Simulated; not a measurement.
Records of electronic-structure calculations.

## PbO2 monolayer (1T): from the cell to its phonons

The cell holds 3 atoms: 1 Pb and 2 O. Its edges and angles: a = 3.414 Å, b = 3.414 Å, c = 28.308 Å, α = 90.0°, β = 90.0°, γ = 120.0°. Vacuum lies along c.

```yaml
method: DFT PBE, scalar-relativistic, plane waves, PAW
program: unnamed code
settings_of_one_run: cutoff 420 eV, 12×12×1 k-mesh, 6×6×1 q-mesh, fixed occupations
cost: 2 runs, 11 min in all on 4 threads of Intel Xeon Platinum 8375C at 2.90GHz (Ice Lake), shared host (the runs of this entry)
notes: Values taken over the cell’s volume include its vacuum. The program’s warnings: phonon interpolation lacks quadrupole term and symmetry narrowed by fft grid. In a sheet or slab the interpolated bending branch near Γ is rough, since the rotational sum rule isn’t imposed. Spin-orbit coupling is left out, which can matter for the heavy elements here. The starting cell was built on a prototype and not taken from a measurement. These are harmonic frequencies at zero temperature: anharmonic shifts, linewidths and thermal expansion are left out.
space_group_within_0p01_a: P-3m1
area_per_atom: 3.37 Å²
gap_on_the_k_mesh: 1.28 eV
highest_optical_mode_at_the_zone_centre_no_lo_to_term: 414 cm⁻¹
lowest_optical_zone_centre_mode: 305 cm⁻¹
largest_born_charge_third_of_the_trace: 3.45 e
lowest_mode_on_the_q_mesh_acoustic_modes_at_gamma_apart: 16.5 cm⁻¹
highest_frequency_on_the_path_or_at_a_solved_wavevector: 476 cm⁻¹
zero_point_energy_per_atom: 52.8 meV
heat_capacity_at_300_k: 20.8 J/(mol atoms K)
vibrational_entropy_at_300_k: 25.9 J/(mol atoms K)
imaginary_modes_on_the_6x6x1_q_mesh: none
```

The structure is a minimum as far as tested: no mode is imaginary at the 7 irreducible wavevectors of the 6×6×1 mesh, and the softest away from the acoustic zeros lies at 17 cm⁻¹. Without the field, the optical modes at Γ span 305 to 414 cm⁻¹.

[Logs are printed without paths, hosts, clocks, repeated set-up lines and the standing remarks that a program may print on its own settings, such as how far it seeks lower states.]

[Hosts, paths, dates, database ids (printed as entryN), source tags and the programs' standing remarks are cut or masked in the printed files.]
